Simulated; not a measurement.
## GaP monolayer: optical mode 1 A1 to A' against strain, fitted and tested on a withheld row

System: GaP monolayer, 1 Ga and 1 P in the cell. From the study “GaP monolayer under uniaxial strain along the armchair direction, normal to a, with the width clamped”.

Method: DFT LDA, scalar-relativistic, plane waves, PAW; PAW set soft_1. Settings shared by all rows: cutoff 420 eV, 9×9×1 k-mesh. The width is clamped, so the contraction across the strain that a free sheet shows is left out. These are harmonic frequencies at zero temperature: anharmonic shifts, linewidths and thermal expansion are left out. The starting cell was built on a prototype and not taken from a measurement. The PAW files were made for PBE; the program adapts parts of them to the functional of the run, but their partial waves stay those of PBE, an approximation that was not tested in this session. Only the zone centre was solved, so an instability at another wavevector cannot show here. In a sheet the LO-TO splitting vanishes at the zone centre, so no such term is missing here.

Optical modes are counted from below at rest and tracked from member to member by their patterns, and modes that stay within 0.3 cm⁻¹ of each other stand once; the cell is clamped and the atoms are relaxed.

Computed values, one withheld:

| strain (%) | optical mode 1 A1 to A' (cm⁻¹) |
| --- | --- |
| -3 | 144.53 |
| -2 | 135.99 |
| -1 | 127.36 |
| 0 | ? |
| 1 | 111.21 |
| 2 | 104.24 |
| 3 | 96.94 |
| 4 | 90.89 |
| 5 | 85.71 |

**Question.** Fit the rows given and predict the optical mode 1 A1 to A' at strain = 0 %.

**Law.** A mode that keeps its pattern shifts smoothly with strain, linearly at first; a cubic holds the slope and its change. In symbols, ω = c0 + c1 x + c2 x² + c3 x³, x in %, with optical mode 1 A1 to A' in cm⁻¹.

**Fit.** Least squares on 8 rows gives c0 = 119.205, c1 = -8.0767, c2 = 0.17914 and c3 = 0.018827.

| strain (%) | computed | fit | computed − fit |
| --- | --- | --- | --- |
| -3 | 144.53 | 144.539 | -0.009 |
| -2 | 135.99 | 135.924 | 0.066 |
| -1 | 127.36 | 127.442 | -0.082 |
| 1 | 111.21 | 111.326 | -0.116 |
| 2 | 104.24 | 103.919 | 0.321 |
| 3 | 96.94 | 97.095 | -0.155 |
| 4 | 90.89 | 90.969 | -0.079 |
| 5 | 85.71 | 85.653 | 0.057 |

At zero strain the mode shifts by -8.08 cm⁻¹, or -6.78 %, for each percent of strain.

**Prediction.** At strain = 0 % the law predicts 119.205 cm⁻¹. The computed value is 119.08 cm⁻¹, 0.125 below the prediction (0.1 % of it). The row lies between fitted rows, so this is an interpolation. The miss is about equal to the rms residual of the fit, 0.142.

Wall times in the study that this comes from, which may hold more runs than are used here (LDA, GaP, 2 atoms, k-mesh 9×9×1, cutoff 420 eV), all on 4 threads of Arm Neoverse V2, shared host:

| run | runs | wall time |
| --- | --- | --- |
| cell relaxation | 2 | 6 to 9.4 s each |
| DFPT phonons | 9 | 13 to 19 s each |
| relaxation of atoms | 8 | 9.6 to 12 s each |

[Hosts, paths, dates, database ids (printed as entryN), source tags and the programs' standing remarks are cut or masked in the printed files.]
